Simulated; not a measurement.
# Simulated STM of Ni(100)-p(2x2)-Cs, top site

What would an STM show on Ni(100)-p(2x2)-Cs, top site at several biases?

Program: an electronic-structure code. Level of theory: plane-wave DFT, PBE-D3(BJ), built-in PAW, in the first sound run; inputs show where later runs differ. Results are calculated unless marked as measured.

## 1. Starting point

The cell holds 17 atoms: 16 Ni and 1 Cs. Cell: a = 4.978 Å, b = 4.978 Å, c = 26.033 Å, α = 90.0°, β = 90.0°, γ = 90.0°. Vacuum lies along c.

## 2. Relaxing the slab

The structure is relaxed first, because levels and dipoles at a surface follow the positions of the outer atoms.

Input file input.yaml:

```yaml
crystal:
  lattice:
    - [4.9780317396, 0.0, 0.0]
    - [0.0, 4.9780317396, 0.0]
    - [0.0, 0.0, 26.032878362]
  atoms:
    - { symbol: Ni, position: [0.25, 0.25, 0.3265101877], spin: 0.7 }
    - { symbol: Ni, position: [0.25, 0.75, 0.3265101877], spin: 0.7 }
    - { symbol: Ni, position: [0.75, 0.25, 0.3265101877], spin: 0.7 }
    - { symbol: Ni, position: [0.75, 0.75, 0.3265101877], spin: 0.7 }
    - { symbol: Ni, position: [0.0, 0.0, 0.394117003], spin: 0.7 }
    - { symbol: Ni, position: [0.0, 0.5, 0.394117003], spin: 0.7 }
    - { symbol: Ni, position: [0.5, 0.0, 0.394117003], spin: 0.7 }
    - { symbol: Ni, position: [0.5, 0.5, 0.394117003], spin: 0.7 }
    - { symbol: Ni, position: [0.25, 0.25, 0.4617238184], spin: 0.7 }
    - { symbol: Ni, position: [0.25, 0.75, 0.4617238184], spin: 0.7 }
    - { symbol: Ni, position: [0.75, 0.25, 0.4617238184], spin: 0.7 }
    - { symbol: Ni, position: [0.75, 0.75, 0.4617238184], spin: 0.7 }
    - { symbol: Ni, position: [0.0, 0.0, 0.5293306337], spin: 0.7 }
    - { symbol: Ni, position: [0.0, 0.5, 0.5293306337], spin: 0.7 }
    - { symbol: Ni, position: [0.5, 0.0, 0.5293306337], spin: 0.7 }
    - { symbol: Ni, position: [0.5, 0.5, 0.5293306337], spin: 0.7 }
    - { symbol: Cs, position: [0.0, 0.0, 0.6734898123] }
magnetization:
  spin_polarized: true
kpoints:
  mp_grid: { grid: [6, 6, 1] }
hamiltonian:
  xc: pbe
  dispersion: d3bj
scf:
  occupations: { method: fermi_dirac, width: 0.1 }
  convergence: { dr2_threshold: 1.0e-08 }
efield:
  axis: 3
  dipole_correction: true
  ramp_position: 0.97
  ramp_width: 0.06
relax:
  f_tol: 0.015
  max_steps: 90
  constraints: [{ sites: [0, 1, 2, 3, 4, 5, 6, 7] }]
output:
  write_potential: true
  write_density: true
  volumetric_format: npy
```

The run is started by

```bash
$ dft run input.yaml --threads 4 --pin off --max-ram 12288MiB --backend cpu --events-out ev --progress --plain --runs-dir out
```

Numbers of over 12 decimals in the logs are rounded to 6 here.

Log:

```text
Engine: dft, x86_64-unknown-linux-gnu
Pseudopotentials: kind: paw
Pseudopotential: Ni, paw, valence charge 18, recommended cutoff 420 eV (normal), Ni.paw
Pseudopotential: Cs, paw, valence charge 9, recommended cutoff 420 eV (normal), Cs.paw
Functional definition: PBE
  parameter kappa = 0.804
  parameter beta = 0.066725
  exchange = pbe_x(kappa = kappa, mu = beta*pi^2/3)
  correlation = pbe_c(beta = beta)
Crystal: 17 atoms, lattice volume = 645.116 Å³
Basis set: ecut = 420 eV, 12635 PW (Γ), exchange–correlation on 72×72×360 points (8 copies of the dense FFT grid, shifted against one another)
Bands: 185, of which v1, the nominal top of the filled ones, is band 149 counted from 1 (148 counted from 0)
Symmetry: 8 space group operations
k-points: 10 of 36
Non-local potential: Ni, projectors of the file, l = 0: 3, l = 1: 2, l = 2: 3, l = 3: 1
Non-local potential: Cs, projectors of the file, l = 0: 3, l = 1: 2, l = 2: 2, l = 3: 2
PAW form: soft (Blöchl's): semilocal exchange-correlation on the pseudo side does not see the compensation charge
PAW one-centre angular grid: Ni, 590 points (default); XC on 64 Gauss nodes
PAW one-centre angular grid: Cs, 194 points (default); XC on 64 Gauss nodes
Initial density: superposition of atomic densities (neutral atoms: chi_scale 0, normalization atom)
Starting moments: Σ|m| = 11.2 μB on 16 of 17 sites
Initial wavefunctions: pseudopotential atomic-orbital guess
Functional: x = pbe(κ = 0.804, μ = 0.219515), c = pbe(β = 0.066725)
SCF iter   1: F=—  HF=-99091.478599 eV  |F-HF|=—  |Δ(HF+E_count)|=         —  Δρ=1.85e-2 (↑1.47e-2 ↓1.85e-2)  dr2=2.85e1  dr2_m=8.01e-1  M=11.691 μB ∫|m|=12.230 μB  β_m=1.00  ethr=3.10e-3  p=0.000 e·Å  D=1.32e-6 V/Å  ΔV_dip=-0.00 eV  dr2_dipole=3.74e0  V_vac-E_F(+/−)=7.00/7.00 eV  ⟨swp⟩=10.1  Hψ=18898  notcnv=0  defer=239
Mixer restart at iter 1: flushing history
efield: sawtooth ramp at fractional position 0.9700 (set: `efield.ramp_position`, or a place that a band, a saddle search or an elastic batch's reference lends), width 0.0600; the density the first Hamiltonian is built on has a dipole p = 0.000 e·Å; the dipole correction subtracts the counter field D = 1.32e-6 V/Å, which shifts the + side's vacuum level by -0.00 eV against the − side's; the planar-averaged density in the ramp window peaks in size at 2.1e-5 e/Å³
preconditioner: auto → LDOS  [metal: Δε(μ)=0.013 eV  Ē_g=7.027 eV  σ=0.100 eV  W_gap=0.03  n_scr=138 (ndim 8)  ℏωp=19.0 eV  f_vac=0.606  D(μ)=33.54/eV (n_scr^D=332)]
spin=Collinear: LDOS preconditioning applied to the charge; magnetization (m = ρ↑ − ρ↓) channel mixes plain (no charge-response kernel on spin).
SCF iter   2: F=—  HF=-99092.506254 eV  |F-HF|=—  |Δ(HF+E_count)|=    1.03e0  Δρ=1.35e-2 (↑1.35e-2 ↓1.07e-2)  dr2=6.33e0  dr2_m=2.43e-2  M=11.519 μB ∫|m|=12.581 μB  β_m=0.35  ethr=3.10e-3  p=0.531 e·Å  D=1.49e-1 V/Å  ΔV_dip=-3.87 eV  dr2_dipole=6.96e-1  V_vac-E_F(+/−)=2.30/6.17 eV  ⟨swp⟩=2.8  Hψ=6256  notcnv=0  defer=332
density mixer auto → msr1: a metal under ldos (density of states about μ 3.47 of a free-electron gas's, 138 screened modes)
SCF iter   3: F=—  HF=-99101.387722 eV  |F-HF|=—  |Δ(HF+E_count)|=    8.88e0  Δρ=5.61e-3 (↑2.99e-3 ↓5.61e-3)  dr2=1.08e1  dr2_m=2.31e-2  M=11.901 μB ∫|m|=13.207 μB  β_m=0.34  ethr=2.13e-3  p=0.680 e·Å  D=1.91e-1 V/Å  ΔV_dip=-4.97 eV  dr2_dipole=9.53e0  V_vac-E_F(+/−)=0.77/5.74 eV  ⟨swp⟩=3.8  Hψ=6290  notcnv=0  defer=282  recentre
SCF iter   4: F=—  HF=-99100.445631 eV  |F-HF|=—  |Δ(HF+E_count)|=   9.42e-1  Δρ=5.69e-3 (↑5.69e-3 ↓4.48e-3)  dr2=9.82e-1  dr2_m=1.72e-2  M=11.535 μB ∫|m|=12.806 μB  β_m=0.67  ethr=2.13e-3  p=0.502 e·Å  D=1.41e-1 V/Å  ΔV_dip=-3.66 eV  dr2_dipole=1.07e-1  V_vac-E_F(+/−)=1.93/5.60 eV  ⟨swp⟩=3.0  Hψ=4616  notcnv=0  defer=259
SCF iter   5: F=—  HF=-99105.663299 eV  |F-HF|=—  |Δ(HF+E_count)|=    5.22e0  Δρ=5.73e-3 (↑4.74e-3 ↓5.73e-3)  dr2=6.70e-1  dr2_m=5.40e-3  M=11.303 μB ∫|m|=12.827 μB  β_m=0.75  ethr=3.31e-4  p=0.477 e·Å  D=1.34e-1 V/Å  ΔV_dip=-3.48 eV  dr2_dipole=3.06e-1  V_vac-E_F(+/−)=1.73/5.22 eV  ⟨swp⟩=3.4  Hψ=6134  notcnv=0  defer=265
SCF iter   6: F=—  HF=-99106.118785 eV  |F-HF|=—  |Δ(HF+E_count)|=   4.55e-1  Δρ=3.25e-3 (↑2.51e-3 ↓3.25e-3)  dr2=9.94e-1  dr2_m=1.20e-2  M=10.945 μB ∫|m|=12.577 μB  β_m=0.66  ethr=2.26e-4  p=0.331 e·Å  D=9.29e-2 V/Å  ΔV_dip=-2.42 eV  dr2_dipole=5.71e-1  V_vac-E_F(+/−)=2.44/4.86 eV  ⟨swp⟩=2.8  Hψ=6088  notcnv=0  defer=275
SCF iter   7: F=—  HF=-99106.100749 eV  |F-HF|=—  |Δ(HF+E_count)|=         —  Δρ=4.12e-3 (↑1.39e-3 ↓4.12e-3)  dr2=6.04e-1  dr2_m=4.14e-2  M=10.650 μB ∫|m|=12.240 μB  β_m=0.66  ethr=2.26e-4  p=0.326 e·Å  D=9.14e-2 V/Å  ΔV_dip=-2.38 eV  dr2_dipole=3.60e-1  V_vac-E_F(+/−)=2.53/4.91 eV  ⟨swp⟩=2.0  Hψ=4762  notcnv=0  defer=287
SCF iter   8: F=—  HF=-99106.096698 eV  |F-HF|=—  |Δ(HF+E_count)|=   4.05e-3  Δρ=3.37e-3 (↑1.23e-3 ↓3.37e-3)  dr2=3.96e-1  dr2_m=9.72e-3  M=10.659 μB ∫|m|=12.226 μB  β_m=0.78  ethr=2.03e-4  p=0.312 e·Å  D=8.74e-2 V/Å  ΔV_dip=-2.28 eV  dr2_dipole=2.61e-1  V_vac-E_F(+/−)=2.61/4.88 eV  ⟨swp⟩=1.9  Hψ=3765  notcnv=0  defer=289
SCF iter   9: F=—  HF=-99106.093775 eV  |F-HF|=—  |Δ(HF+E_count)|=   2.92e-3  Δρ=1.91e-3 (↑1.02e-3 ↓1.91e-3)  dr2=4.62e-1  dr2_m=2.04e-3  M=10.651 μB ∫|m|=12.198 μB  β_m=0.61  ethr=1.33e-4  p=0.292 e·Å  D=8.20e-2 V/Å  ΔV_dip=-2.13 eV  dr2_dipole=3.14e-1  V_vac-E_F(+/−)=2.75/4.89 eV  ⟨swp⟩=1.9  Hψ=4371  notcnv=0  defer=289
SCF iter  10: F=—  HF=-99106.079684 eV  |F-HF|=—  |Δ(HF+E_count)|=   1.41e-2  Δρ=8.06e-4 (↑5.03e-4 ↓8.06e-4)  dr2=3.02e-1  dr2_m=2.21e-4  M=10.676 μB ∫|m|=12.219 μB  β_m=0.62  ethr=1.33e-4  p=0.296 e·Å  D=8.30e-2 V/Å  ΔV_dip=-2.16 eV  dr2_dipole=2.27e-1  V_vac-E_F(+/−)=2.72/4.88 eV  ⟨swp⟩=1.7  Hψ=3883  notcnv=0  defer=289
SCF iter  11: F=—  HF=-99106.064698 eV  |F-HF|=—  |Δ(HF+E_count)|=   1.50e-2  Δρ=2.05e-4 (↑2.05e-4 ↓1.64e-4)  dr2=4.79e-2  dr2_m=7.89e-5  M=10.731 μB ∫|m|=12.285 μB  β_m=0.81  ethr=1.02e-4  p=0.320 e·Å  D=8.99e-2 V/Å  ΔV_dip=-2.34 eV  dr2_dipole=4.00e-2  V_vac-E_F(+/−)=2.55/4.89 eV  ⟨swp⟩=1.6  Hψ=3948  notcnv=0  defer=290
SCF iter  12: F=—  HF=-99106.059940 eV  |F-HF|=—  |Δ(HF+E_count)|=   4.76e-3  Δρ=2.30e-4 (↑2.30e-4 ↓2.25e-4)  dr2=2.92e-3  dr2_m=2.13e-5  M=10.798 μB ∫|m|=12.356 μB  β_m=0.86  ethr=1.61e-5  p=0.364 e·Å  D=1.02e-1 V/Å  ΔV_dip=-2.66 eV  dr2_dipole=4.49e-4  V_vac-E_F(+/−)=2.24/4.90 eV  ⟨swp⟩=2.0  Hψ=5248  notcnv=0  defer=293
[...]
SCF iter   8: F=—  HF=-99106.559002 eV  |F-HF|=—  |Δ(HF+E_count)|=   1.31e-9  Δρ=3.25e-6 (↑2.21e-6 ↓3.25e-6)  dr2=9.93e-8  dr2_m=3.32e-8  M=10.405 μB ∫|m|=11.973 μB  β_m=0.79  ethr=2.55e-10  p=0.439 e·Å  D=1.23e-1 V/Å  ΔV_dip=-3.20 eV  dr2_dipole=4.60e-8  V_vac-E_F(+/−)=1.69/4.90 eV  ⟨swp⟩=2.0  Hψ=5255  notcnv=0  defer=292
SCF iter   9: F=—  HF=-99106.559003 eV  |F-HF|=—  |Δ(HF+E_count)|=   6.78e-8  Δρ=2.77e-6 (↑2.77e-6 ↓2.35e-6)  dr2=1.02e-7  dr2_m=5.06e-9  M=10.406 μB ∫|m|=11.973 μB  β_m=0.66  ethr=3.34e-11  p=0.439 e·Å  D=1.23e-1 V/Å  ΔV_dip=-3.20 eV  dr2_dipole=3.08e-9  V_vac-E_F(+/−)=1.69/4.90 eV  ⟨swp⟩=3.0  Hψ=7132  notcnv=0  defer=292
SCF iter  10: F=—  HF=-99106.559003 eV  |F-HF|=—  |Δ(HF+E_count)|=   2.05e-8  Δρ=1.02e-6 (↑1.02e-6 ↓1.02e-6)  dr2=1.61e-8  dr2_m=7.47e-10  M=10.406 μB ∫|m|=11.973 μB  β_m=0.56  ethr=3.34e-11  p=0.439 e·Å  D=1.23e-1 V/Å  ΔV_dip=-3.20 eV  dr2_dipole=1.27e-9  V_vac-E_F(+/−)=1.69/4.90 eV  ⟨swp⟩=2.0  Hψ=5874  notcnv=0  defer=292
SCF iter  11: F=—  HF=-99106.559003 eV  |F-HF|=—  |Δ(HF+E_count)|=   4.32e-9  Δρ=2.03e-7 (↑1.71e-7 ↓2.03e-7)  dr2=2.50e-10  dr2_m=1.60e-10  M=10.406 μB ∫|m|=11.973 μB  β_m=0.58  ethr=5.43e-12  p=0.439 e·Å  D=1.23e-1 V/Å  ΔV_dip=-3.20 eV  dr2_dipole=1.43e-13  V_vac-E_F(+/−)=1.69/4.90 eV  ⟨swp⟩=2.7  Hψ=5982  notcnv=0  defer=292
SCF iter  12: F=—  HF=-99106.559003 eV  |F-HF|=—  |Δ(HF+E_count)|=   1.11e-9  Δρ=1.08e-6 (↑2.10e-7 ↓1.08e-6)  dr2=2.82e-8  dr2_m=1.24e-9  M=10.406 μB ∫|m|=11.973 μB  β_m=0.67  ethr=1.00e-12  p=0.439 e·Å  D=1.23e-1 V/Å  ΔV_dip=-3.20 eV  dr2_dipole=6.46e-9  V_vac-E_F(+/−)=1.69/4.90 eV  ⟨swp⟩=1.7  Hψ=4511  notcnv=0  defer=292
SCF iter  13: F=-99106.559003 eV  HF=-99106.559003 eV  |F-HF|=2.53e-9  |Δ(HF+E_count)|=  2.04e-10  Δρ=3.79e-7 (↑7.43e-8 ↓3.79e-7)  dr2=2.54e-9  dr2_m=1.78e-10  M=10.406 μB ∫|m|=11.973 μB  ethr=1.00e-12  p=0.439 e·Å  D=1.23e-1 V/Å  ΔV_dip=-3.20 eV  dr2_dipole=5.88e-10  V_vac-E_F(+/−)=1.69/4.90 eV  ⟨swp⟩=6.2  Hψ=19684  notcnv=0
SCF 8 converged in 13 iterations: F = -99106.559003 eV  dr2 = 2.54e-9
  greatest PAW one-centre occupation: 1.001 electrons in one spin orbital (limit 2), on the Ni atom at site 2 (counted from 0), in its partial waves of l = 1
relax step   8: F+E_penalty+E_count = -99106.55900251 eV  Δ(F+E_penalty+E_count) = -6.513e-4 eV  max|allowed force component| = 2.621e-3 eV/Å  Δτ_max = 0.0216 Å  (13 SCF iters, accepted)
NSCF: frozen V_eff on 10 k-points
the band table was solved once a step of the walk had ended and its energy, with any forces and stress, was formed, with the checks that follow a solve (16655 applications of the Hamiltonian). They found nothing against the state; the energy, forces and stress were not computed again (output.eigenvalues in the input reference)
WARN: The output density's exchange-correlation potential varies sharply where the density is thin. Do not read a vacuum level from v_tot or v_xc, or from such a field of the output density. On a cell that repeats whose density bears no net charge and no dipole along the vacuum's axis use v_es (v_loc + v_h of the components); under efield.dipole_correction with no amplitude use v_es + v_field, which holds any externa [...]
SCF converged after 13 iterations
Magnetization: 10.4056 μB (153.7028 up, 143.2972 down)
Absolute magnetization: 11.9845 μB (∫|ρ↑−ρ↓|, with the PAW one-centre terms)
Spin contamination: 0.1785 ħ² per cell (⟨S²⟩ above its minimum at these occupations)
Per-site moments (μB) at R_I (Å): [(0.760555, 1.026719), (0.760555, 1.026719), (0.760555, 1.026719), (0.760555, 1.026719), (0.695011, 1.026719), (0.687322, 1.023005), (0.687322, 1.023005), (0.679645, 1.018678), (0.672545, 0.990505), (0.672545, 0.990505), (0.672545, 0.990505), (0.672545, 0.990505), (0.565789, 0.990505), (0.674213, 1.008182), (0.674213, 1.008182), (0.707585, 1.016548), (-0.0083506, 1.198038)]
Free energy (F): -99106.559003 eV
Harris-Foulkes:  -99106.559003 eV  (|F-HF|=2.53e-9)
Internal energy: -99105.616467 eV  (E = F + TS)
E sigma→0 (E₀):  -99106.087735 eV
Entropy (-TS):   -0.942536 eV (-55.443 meV/atom)
Fermi energy:    3.388172 eV
Dipole field:    D = 0.123115 V/Å  (p = 0.438922 e·Å, saw-weighted, corrected)
Work function:   Φ+ = 1.6938 eV   Φ− = 4.8990 eV
Levels:          The Fermi level and band energies are counted from a zero that moves with the ramp; work functions are not
--- Per-component energies (eV) ---
  E_band       = -8827.369786
  E_kinetic    = 4650.025876
  E_local      = -779473.478752  (includes V_loc(G=0)·N_el)
  E_nonlocal   = 10229.321794
  E_hartree    = 383014.820261
  E_xc         = -1518.393212
  E_vxc        = -1858.569598  (∫ρ·V_xc dr)
  E_paw        = -31166.141267  (= ΣΔE_a)
  E_vpaw       = -8467.871841  (= ΣTr[D̂ρ^β])
  E_aug_tail   = 0.008566  (compensation charges beyond the density's cutoff)
  E_efield     = 0.027019  (sawtooth field / dipole correction)
  E_vefield    = 63.567615  (∫n·V_field dr)
  E_ewald      = 315163.806260
  E_disp       = -5.613011  (pairwise vdW)
  E_smearing   = -0.942536  (= −TS)
  E_closure    = 0.000000  (closes the sum)
  Σ components = -99106.559003   (vs F -99106.559003, Δ=0.00e0)
--- Forces (eV/Å), atoms counted from 1 ---
  atom   1  Ni     0.00063432     0.00063432     0.39304473
  atom   2  Ni     0.00063432    -0.00063432     0.39304473
  atom   3  Ni    -0.00063432     0.00063432     0.39304473
  atom   4  Ni    -0.00063432    -0.00063432     0.39304473
  atom   5  Ni     0.00000000     0.00000000    -0.32161327
  atom   6  Ni    -0.00000000     0.00000000    -0.39107181
  atom   7  Ni     0.00000000     0.00000000    -0.39107181
  atom   8  Ni    -0.00000000     0.00000000    -0.47422752
  atom   9  Ni    -0.00061926    -0.00061926     0.00021932
  atom  10  Ni    -0.00061926     0.00061926     0.00021932
  atom  11  Ni     0.00061926    -0.00061926     0.00021932
  atom  12  Ni     0.00061926     0.00061926     0.00021932
  atom  13  Ni     0.00000000     0.00000000     0.00131112
  atom  14  Ni     0.00000000     0.00000000    -0.00001638
  atom  15  Ni     0.00000000     0.00000000    -0.00001638
  atom  16  Ni     0.00000000     0.00000000     0.00262074
  atom  17  Cs     0.00000000     0.00000000     0.00097959
  max |Σ_I F_I| component: 4.95e-5 eV/Å
--- Band table (eV; the first three rows and the last of 20) ---
  k-point 0 ↑: bands = [... 145 lower, 2.8560, 2.8560, 2.9034, 2.9186, 2.9387, 3.1994, 3.2155, 3.8190, ... 32 higher]
  k-point 1 ↑: bands = [... 145 lower, 2.8016, 2.8238, 2.8253, 2.8447, 2.8871, 3.0594, 3.0824, 3.2319, ... 32 higher]
  k-point 2 ↑: bands = [... 145 lower, 2.7358, 2.7766, 2.7798, 2.7906, 2.8411, 2.8751, 2.8881, 2.9038, ... 32 higher]
  k-point 9 ↓: bands = [... 145 lower, 3.1993, 3.1998, 3.2008, 3.6720, 3.6753, 3.6753, 3.6868, 3.7601, ... 32 higher]
--- Relaxed structure (8 steps of the walk, 8 accepted, 0 SCFs on fresh bases) ---
  F+E_penalty+E_count = -99106.55900251 eV   max|allowed force component| = 2.621e-3 eV/Å
  atoms:
    - { symbol: Ni, position: [0.250000, 0.250000, 0.326510] }
    - { symbol: Ni, position: [0.250000, 0.75, 0.326510] }
    - { symbol: Ni, position: [0.75, 0.250000, 0.326510] }
    - { symbol: Ni, position: [0.75, 0.75, 0.326510] }
    - { symbol: Ni, position: [0.0, 0.0, 0.394117] }
    - { symbol: Ni, position: [0.0, 0.500000, 0.394117] }
    - { symbol: Ni, position: [0.500000, 0.0, 0.394117] }
    - { symbol: Ni, position: [0.500000, 0.500000, 0.394117] }
    - { symbol: Ni, position: [0.252095, 0.252095, 0.461231] }
    - { symbol: Ni, position: [0.252095, 0.747905, 0.461231] }
    - { symbol: Ni, position: [0.747905, 0.252095, 0.461231] }
    - { symbol: Ni, position: [0.747905, 0.747905, 0.461231] }
    - { symbol: Ni, position: [0, 0.0, 0.523362] }
    - { symbol: Ni, position: [0, 0.500000, 0.526372] }
    - { symbol: Ni, position: [0.500000, 0.0, 0.526372] }
    - { symbol: Ni, position: [0.500000, 0.500000, 0.528065] }
    - { symbol: Cs, position: [0, 0.0, 0.634926] }
```

Elapsed: 10 min, on 4 threads of Intel Xeon Platinum 8375C at 2.90GHz (Ice Lake), shared host; peak memory 3.4 GiB.

The steps of the relaxation:

```
step  energy less that of the first step (eV)  largest force component (eV/Å)
   1                                   0.0000                          0.6593
   2                                  -0.1107                          0.6564
   3                                  -0.2437                          0.6168
   4                                  -0.3563                          0.5208
   5                                  -0.4443                          0.3487
   6                                  -0.4929                          0.0917
   7                                  -0.4983                          0.0283
   8                                  -0.4989                          0.0026
```

The run keeps the 8 symmetry operations that it works with, so distortions that break them were not tested.

The atoms that moved most (Å):

```
atom      dx      dy      dz  length
Cs17   0.000   0.000  -1.004   1.004
Ni13   0.000   0.000  -0.155   0.155
Ni15   0.000   0.000  -0.077   0.077
Ni14   0.000   0.000  -0.077   0.077
Ni16   0.000   0.000  -0.033   0.033
 Ni9   0.010   0.010  -0.013   0.020
Ni11  -0.010   0.010  -0.013   0.020
Ni10   0.010  -0.010  -0.013   0.020
```

Numbers from this step:

```yaml
energy_at_zero_smearing: -99106.0877 eV
total_moment: 10.41 μB
work_function_upper_face: 1.694 eV
work_function_lower_face: 4.899 eV
dipole_along_the_normal: 0.4389 e·Å
step_between_the_vacuum_levels: -3.205 eV
```

Site moment by atom:

```
atom  site moment (μB)
 Ni1             0.761
 Ni2             0.761
 Ni3             0.761
 Ni4             0.761
 Ni5             0.695
 Ni6             0.687
 Ni7             0.687
 Ni8             0.680
 Ni9             0.673
Ni10             0.673
Ni11             0.673
Ni12             0.673
Ni13             0.566
Ni14             0.674
Ni15             0.674
Ni16             0.708
Cs17            -0.008
```

The relaxation took 8 steps and lowered the energy by 0.50 eV; the largest force on the free atoms ends at 0.0026 eV/Å.

The work function of the upper face is 1.69 eV.

[end of part 1 of 3]

[Logs are printed without paths, hosts, clocks, repeated set-up lines and the standing remarks that a program may print on its own settings, such as how far it seeks lower states.]

[Hosts, paths, dates, database ids (printed as entryN), source tags and the programs' standing remarks are cut or masked in the printed files.]
